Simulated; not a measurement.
# Barriers and T(E) in SiC/AlN/Hf, part 4 of 5

Wanted: barrier heights, local density of states and T(E) for SiC/AlN/Hf. The semiconductor is SiC zinc blende(111), undoped, with its far face capped by hydrogen, and the metal is Hf hcp(0001), with AlN zinc blende(111) between them (whole bilayers). After relaxation the nearest pair at the metal is Hf–Al at 3.23 Å, at a slant. The common net has a side of 3.104 Å, which strains the semiconductor by +0.2 %, the layer between by -0.2 % and the metal by -3.0 %, against typed lattice constants near PBE's. The first steps treat the bulk crystals alone.

PBE DFT, plane waves, PAW files (the session's first sound run).

So far, channels of the lower lead: step 5 (the contact's transmission, atomic planes in the barrier 4 …) 0.0278.

## (6) T(E) from the semiconductor into the metal, atomic planes in the barrier 6, gap between the electrodes 10.35 Å

Level of this step: PBE DFT, plane waves, PAW files; ballistic transmission by layer matching between semi-infinite leads.

System of this step: SiC/AlN/Hf. The cell holds 33 atoms: 7 C, 7 Si, 3 N, 3 Al, 12 Hf and 1 H. Cell: a = 3.104 Å, b = 3.104 Å, c = 69.681 Å, α = 90.0°, β = 90.0°, γ = 120.0°. Regions: left electrode, 14 atoms (7 C and 7 Si); barrier, 6 atoms (3 N and 3 Al); right electrode, 12 atoms (12 Hf). Vacuum lies along c.

A thicker layer between them.

Contents of input.yaml:

```yaml
crystal:
  lattice:
    - [3.104, 0.0, 0.0]
    - [-1.552, 2.6881428533, 0.0]
    - [0.0, 0.0, 69.6806281447]
  atoms:
    - { symbol: C, position: [0.66666667, 0.33333333, 0.1162446467] }
    - { symbol: Si, position: [0.0, 0.0, 0.1252945209] }
    - { symbol: C, position: [0.0, 0.0, 0.1525170987] }
    - { symbol: Si, position: [0.33333333, 0.66666667, 0.1615669729] }
    - { symbol: C, position: [0.33333333, 0.66666667, 0.1887895507] }
    - { symbol: Si, position: [0.66666667, 0.33333333, 0.1978394249] }
    - { symbol: C, position: [0.66666667, 0.33333333, 0.2250620027] }
    - { symbol: Si, position: [0.0, 0.0, 0.234111877] }
    - { symbol: C, position: [0.0, 0.0, 0.2613344547] }
    - { symbol: Si, position: [0.33333333, 0.66666667, 0.270384329] }
    - { symbol: C, position: [0.33333333, 0.66666667, 0.2976069067] }
    - { symbol: Si, position: [0.66666667, 0.33333333, 0.306656781] }
    - { symbol: C, position: [0.66666667, 0.33333333, 0.334064883] }
    - { symbol: Si, position: [0.0, 0.0, 0.3426091554] }
    - { symbol: "N", position: [0.0, 0.0, 0.36845966] }
    - { symbol: Al, position: [0.33333333, 0.66666667, 0.3784111856] }
    - { symbol: "N", position: [0.33333333, 0.66666667, 0.4050770173] }
    - { symbol: Al, position: [0.66666667, 0.33333333, 0.4150744294] }
    - { symbol: "N", position: [0.66666667, 0.33333333, 0.4418315635] }
    - { symbol: Al, position: [0.0, 0.0, 0.4524521626] }
    - { symbol: Hf, position: [0.33333333, 0.66666667, 0.49109472] }
    - { symbol: Hf, position: [0.66666667, 0.33333333, 0.5268383206] }
    - { symbol: Hf, position: [0.33333333, 0.66666667, 0.5643712829] }
    - { symbol: Hf, position: [0.66666667, 0.33333333, 0.6016124363] }
    - { symbol: Hf, position: [0.33333333, 0.66666667, 0.6388535897] }
    - { symbol: Hf, position: [0.66666667, 0.33333333, 0.6760947431] }
    - { symbol: Hf, position: [0.33333333, 0.66666667, 0.7133358964] }
    - { symbol: Hf, position: [0.66666667, 0.33333333, 0.7505770498] }
    - { symbol: Hf, position: [0.33333333, 0.66666667, 0.7878182032] }
    - { symbol: Hf, position: [0.66666667, 0.33333333, 0.8250593566] }
    - { symbol: Hf, position: [0.33333333, 0.66666667, 0.86230051] }
    - { symbol: Hf, position: [0.66666667, 0.33333333, 0.8995416634] }
    - { symbol: H, position: [0.66666667, 0.33333333, 0.1004583366] }
kpoints:
  mp_grid: { grid: [12, 12, 1] }
scf:
  occupations: { method: fermi_dirac, width: 0.1 }
  max_iter: 150
hamiltonian:
  xc: pbe
efield:
  axis: 3
  dipole_correction: true
output:
  transmission:
    kmesh: [18, 18]
    e_range: [-2.5, 2.5]
    de: 0.05
    leads: [[5, 7], [26, 28]]
  dos: { projected: true, e_range: [-6, 5], de: 0.05 }
  write_potential: true
  write_density: true
  volumetric_format: npy
```

Started as:

```console
$ dft run input.yaml --threads 4 --pin off --max-ram 16384MiB --backend cpu --events-out ev --progress --plain --runs-dir out
```

Numbers of over 12 decimals in the logs are rounded to 6 here.

Output:

```text
[...]
Crystal: 33 atoms, lattice volume = 581.415 Å³
Basis set: ecut = 420 eV, 11321 PW (Γ)
Bands: 236, of which v1, the nominal top of the filled ones, is band 197 counted from 1 (196 counted from 0)
Symmetry: 6 space group operations
[...]
k-points: 19 of 144 (time reversal used)
[...]
SCF iter   1: F=—  HF=-197654.275363 eV  |F-HF|=—  |Δ(HF+E_count)|=         —  Δρ=1.35e-2  dr2=3.78e2  ethr=1.77e-3  p=-0.019 e·Å  D=-6.06e-3 V/Å  ΔV_dip=0.42 eV  dr2_dipole=2.80e2  V_vac-E_F(+/−)=4.54/4.20 eV  ⟨swp⟩=6.6  Hψ=18003  notcnv=0  defer=112
[...]
SCF iter  16: F=-197653.122568 eV  HF=-197653.122568 eV  |F-HF|=7.15e-8  |Δ(HF+E_count)|=   4.58e-8  Δρ=2.02e-6  dr2=8.04e-8  ethr=2.54e-11  p=-0.075 e·Å  D=-2.34e-2 V/Å  ΔV_dip=1.63 eV  dr2_dipole=2.12e-8  V_vac-E_F(+/−)=4.30/2.77 eV  ⟨swp⟩=17.1  Hψ=18335  notcnv=0
[...]
SCF 1 converged in 16 iterations: F = -197653.122568 eV  dr2 = 8.04e-8
[...]
transmission: 211 of 2072 steps passed
transmission: 415 of 2072 steps passed
[...]
transmission: 2072 of 2072 steps passed
[...]
SCF converged after 16 iterations
Free energy (F): -197653.122568 eV
[...]
Internal energy: -197652.709277 eV  (E = F + TS)
E sigma→0 (E₀):  -197652.915923 eV
Entropy (-TS):   -0.413291 eV (-12.524 meV/atom)
Fermi energy:    12.420839 eV
Dipole field:    D = -0.023509 V/Å  (p = -0.075537 e·Å, saw-weighted, corrected)
Work function:   Φ+ = 4.3083 eV (in doubt: plateau slope 6.1e-1 eV/Å)   Φ− = 2.7638 eV
[...]
--- Band table (eV; the first three rows and the last of 19) ---
  k-point 0: bands = [... 193 lower, 12.9226, 13.1382, 13.2940, 13.3745, 13.6511, 13.6511, 13.6585, 13.6585, ... 35 higher]
  k-point 1: bands = [... 193 lower, 12.9161, 13.0720, 13.1036, 13.1386, 13.3832, 13.4138, 13.4882, 13.5290, ... 35 higher]
  k-point 2: bands = [... 193 lower, 12.5529, 12.5904, 12.6484, 12.7607, 12.8884, 12.9542, 13.0822, 13.2558, ... 35 higher]
  k-point 18: bands = [... 193 lower, 11.1960, 11.3360, 11.4891, 12.3286, 12.3345, 12.3745, 12.3931, 12.4559, ... 35 higher]
--- Transmission ---
  basis      : 73 plane waves across, 56 finite elements along
  points     : 37, standing for a mesh of 18 x 18
[...]
channels       : 2.777778e-2 a spin
[...]
slowest decay  : 0.0744 /Å at (0.4444, 0.0556)
[...]
channels       : 6.481481e-1 a spin
[...]
slowest decay  : 0.0604 /Å at (0.2222, 0.0000)
  junction   : crystal 0 to crystal 1, 16.95 to 46.51 Å
    transmission   : 0.000000e0 a spin
[...]
```

It took 6.3 min on 4 threads of Arm Neoverse V1, shared host; peak memory 4.6 GiB; 25 min of CPU time.

Numbers from this step:

```yaml
free_energy: -197653.1226 eV
fermi_energy: 12.42 eV
potential_step_in_the_lower_lead: 115 meV
```

One spin. Table of transmission, zone mean by energy, zero at the Fermi level:

```csv
energy (eV),"transmission, zone mean"
-2.400,9.0e-4
-2.200,1.7e-4
-2.000,2.6e-5
-1.800,0
-1.600,0
-1.400,0
-1.200,0
-1.000,0
-0.800,0
-0.600,0
-0.400,0
-0.200,0
0.000,0
0.200,0
0.400,0
0.600,0.0104
0.800,0.0308
1.000,0.146
1.200,0.0751
1.350,0.0682
1.400,0.0654
1.600,0.0360
1.800,0.0492
2.000,0.0534
2.200,0.0560
2.350,0.0903
2.400,0.0540
```

One spin. The open channels, zone mean by energy, zero at the Fermi level:

```csv
energy (eV),lower lead,upper lead
-2.50,0.972,0.667
-2.35,0.75,0.602
-2.25,0.657,0.565
-2.10,0.509,0.608
-1.95,0.435,0.590
-1.80,0.287,0.552
-1.70,0.157,0.491
-1.55,0.0648,0.664
-1.40,0,0.719
-1.30,0,0.904
-1.15,0,1.12
-1.00,0,1.27
-0.90,0,1.38
-0.75,0,1.31
-0.60,0,1.01
-0.45,0,0.407
-0.35,0,0.5
-0.20,0,0.451
-0.05,0.00926,0.648
0.00,0.0278,0.648
0.05,0.0278,0.593
0.20,0.0648,0.981
0.35,0.120,1.23
0.45,0.120,1.23
0.60,0.176,1.34
0.75,0.176,1.27
0.90,0.231,1.22
1.00,0.306,1.06
1.15,0.306,0.917
1.30,0.343,0.827
1.40,0.361,0.784
1.55,0.472,0.830
1.70,0.528,0.830
1.80,0.565,0.997
1.95,0.602,0.948
2.10,0.639,1.11
2.25,0.713,1.15
2.35,0.806,1.05
2.50,0.898,1.03
```

Projected DOS an atom over height of the atomic layer and energy from the Fermi level. Layers: H C Si C Si C Si C Si C Si C Si C Si N Al N Al N Al Hf Hf Hf Hf Hf Hf Hf Hf Hf Hf Hf Hf; projections on atoms miss part of the total, and the computed bands can run out at the top of the range; a column is the mean of 3 neighbouring layers, the last of those left over.

Ten even steps from '_' (0.00 states/eV) to '@' (1.55 states/eV), each cell a mean:
```
..____________::::::::
________..__..--------
..::::..::..::==----++
....::::::....======++
..____......__--====++
____........__++++++**
________..____##******
____________..######**
______________@@@@@@@@
______________##%%%%%%
______________==----##
______________%%@@@@%%
____________..########
______________++======
..::....______==++++++
::==::--..__::++====++
::--::==::..--========
::==--==----::------::
::------::++==........
..--------==::........
::::::--::++::________
::::::::::--..________
```
Columns: height of the atomic layer (Å) from 7.94 to 60.1 (not evenly spaced); rows upwards: energy from the Fermi level (eV) from -6 to 5.

The semiconductor's channels close between -1.55 and -0.10 eV. In the worse lead the potential repeats within 115 meV, which the program flags as too much for a lead, so a field runs through the lead, as a polar stacking gives, or the lead is short. At one or more of this run's solves the program warned of density in the dipole ramp over its bound, where dipole, forces and levels can be off.

## (7) The contact's transmission, atomic planes in the barrier 8, gap between the electrodes 12.91 Å

System of this step: SiC/AlN/Hf. The cell holds 35 atoms: 7 C, 7 Si, 4 N, 4 Al, 12 Hf and 1 H. Cell: a = 3.104 Å, b = 3.104 Å, c = 72.242 Å, α = 90.0°, β = 90.0°, γ = 120.0°. Regions: left electrode, 14 atoms (7 C and 7 Si); barrier, 8 atoms (4 N and 4 Al); right electrode, 12 atoms (12 Hf). Vacuum lies along c.

A thicker layer between them.

Contents of input.yaml:

```yaml
crystal:
  lattice:
    - [3.104, 0.0, 0.0]
    - [-1.552, 2.6881428533, 0.0]
    - [0.0, 0.0, 72.2417080112]
  atoms:
    - { symbol: C, position: [0.66666667, 0.33333333, 0.1121235948] }
    - { symbol: Si, position: [0.0, 0.0, 0.1208526371] }
    - { symbol: C, position: [0.0, 0.0, 0.1471101325] }
    - { symbol: Si, position: [0.33333333, 0.66666667, 0.1558391748] }
    - { symbol: C, position: [0.33333333, 0.66666667, 0.1820966702] }
    - { symbol: Si, position: [0.66666667, 0.33333333, 0.1908257125] }
    - { symbol: C, position: [0.66666667, 0.33333333, 0.2170832079] }
    - { symbol: Si, position: [0.0, 0.0, 0.2258122502] }
    - { symbol: C, position: [0.0, 0.0, 0.2520697456] }
    - { symbol: Si, position: [0.33333333, 0.66666667, 0.2607987879] }
    - { symbol: C, position: [0.33333333, 0.66666667, 0.2870562833] }
    - { symbol: Si, position: [0.66666667, 0.33333333, 0.2957853256] }
    - { symbol: C, position: [0.66666667, 0.33333333, 0.3222217681] }
    - { symbol: Si, position: [0.0, 0.0, 0.3304631329] }
    - { symbol: "N", position: [0.0, 0.0, 0.3553971973] }
    - { symbol: Al, position: [0.33333333, 0.66666667, 0.3649959259] }
    - { symbol: "N", position: [0.33333333, 0.66666667, 0.3907164129] }
    - { symbol: Al, position: [0.66666667, 0.33333333, 0.4003594013] }
    - { symbol: "N", position: [0.66666667, 0.33333333, 0.4261679538] }
    - { symbol: Al, position: [0.0, 0.0, 0.4358109422] }
    - { symbol: "N", position: [0.0, 0.0, 0.4616194947] }
    - { symbol: Al, position: [0.33333333, 0.66666667, 0.4718635772] }
    - { symbol: Hf, position: [0.66666667, 0.33333333, 0.5091361963] }
    - { symbol: Hf, position: [0.0, 0.0, 0.5436126313] }
    - { symbol: Hf, position: [0.66666667, 0.33333333, 0.5798149922] }
    - { symbol: Hf, position: [0.0, 0.0, 0.6157358893] }
    - { symbol: Hf, position: [0.66666667, 0.33333333, 0.6516567864] }
    - { symbol: Hf, position: [0.0, 0.0, 0.6875776835] }
    - { symbol: Hf, position: [0.66666667, 0.33333333, 0.7234985806] }
    - { symbol: Hf, position: [0.0, 0.0, 0.7594194777] }
    - { symbol: Hf, position: [0.66666667, 0.33333333, 0.7953403749] }
    - { symbol: Hf, position: [0.0, 0.0, 0.831261272] }
    - { symbol: Hf, position: [0.66666667, 0.33333333, 0.8671821691] }
    - { symbol: Hf, position: [0.0, 0.0, 0.9031030662] }
    - { symbol: H, position: [0.66666667, 0.33333333, 0.0968969338] }
kpoints:
  mp_grid: { grid: [12, 12, 1] }
scf:
  occupations: { method: fermi_dirac, width: 0.1 }
  max_iter: 150
hamiltonian:
  xc: pbe
efield:
  axis: 3
  dipole_correction: true
output:
  transmission:
    kmesh: [18, 18]
    e_range: [-2.5, 2.5]
    de: 0.05
    leads: [[5, 7], [28, 30]]
  dos: { projected: true, e_range: [-6, 5], de: 0.05 }
  write_potential: true
  write_density: true
  volumetric_format: npy
```

Output:

```text
[...]
Crystal: 35 atoms, lattice volume = 602.784 Å³
Basis set: ecut = 420 eV, 11701 PW (Γ)
Bands: 241, of which v1, the nominal top of the filled ones, is band 201 counted from 1 (200 counted from 0)
Symmetry: 6 space group operations
[...]
k-points: 19 of 144 (time reversal used)
[...]
points     : 37, standing for a mesh of 18 x 18
[...]
channels       : 2.777778e-2 a spin
[...]
slowest decay  : 0.0750 /Å at (0.4444, 0.0556)
[...]
channels       : 6.481481e-1 a spin
[...]
slowest decay  : 0.0604 /Å at (0.2222, 0.0000)
  junction   : crystal 0 to crystal 1, 16.95 to 49.07 Å
    transmission   : 0.000000e0 a spin
[...]
[key lines of the parts left out:]
SCF converged after 18 iterations
Free energy (F): -198577.292992 eV
Fermi energy:    12.321071 eV
Dipole field:    D = -0.022280 V/Å  (p = -0.074218 e·Å, saw-weighted, corrected)
Work function:   Φ+ = 4.2086 eV (in doubt: plateau slope 1.1e0 eV/Å)   Φ− = 2.7749 eV (in doubt: plateau slope 1.1e-2 eV/Å)
```

Elapsed: 7.6 min, on 4 threads; peak memory 4.8 GiB.

The semiconductor's channels close between -1.55 and -0.10 eV. In the worse lead the potential repeats within 114 meV, which the program flags as too much for a lead, so a field runs through the lead, as a polar stacking gives, or the lead is short. At one or more of this run's solves the program warned of density in the dipole ramp over its bound, where dipole, forces and levels can be off.

## (8) The series together

Times are for 4 threads of Arm Neoverse V1, shared host. Results by setting:

```csv
no.,gap between the electrodes (Å),potential step in the lower lead (meV),time,memory (GiB)
1,7.79,111,5.8 min,4.3
2,10.35,115,6.3 min,4.6
3,12.91,114.4,7.6 min,4.8
```

The runs together. Table of transmission, zone mean by energy, zero at the Fermi level:

```csv
energy (eV),7.79,10.35,12.91
-2.400,0.00661,9.0e-4,1.6e-4
-2.200,0.00133,1.7e-4,2.6e-5
-2.000,2.6e-4,2.6e-5,3.2e-6
-1.800,0,0,0
-1.600,0,0,0
-1.400,0,0,0
-1.200,0,0,0
-1.000,0,0,0
-0.800,0,0,0
-0.600,0,0,0
-0.400,0,0,0
-0.200,0,0,0
0.000,0,0,0
0.200,0,0,0
0.400,0,0,0
0.600,0.0214,0.0104,0.00362
0.800,0.0560,0.0308,0.0182
1.000,0.185,0.146,0.113
1.200,0.0748,0.0751,0.0862
1.350,0.0798,0.0682,0.0791
1.400,0.0821,0.0654,0.0761
1.550,0.0717,0.0435,0.0438
1.600,0.0475,0.0360,0.0425
1.800,0.0650,0.0492,0.0515
1.850,0.0812,0.0512,0.0531
2.000,0.0524,0.0534,0.0521
2.200,0.0398,0.0560,0.0426
2.350,0.0504,0.0903,0.0328
2.400,0.0501,0.0540,0.0297
```

[end of part 4 of 5]

[Logs are printed without paths, hosts, clocks, repeated set-up lines and the standing remarks that a program may print on its own settings, such as how far it seeks lower states.]

[Hosts, paths, dates, database ids (printed as entryN), source tags and the programs' standing remarks are cut or masked in the printed files.]
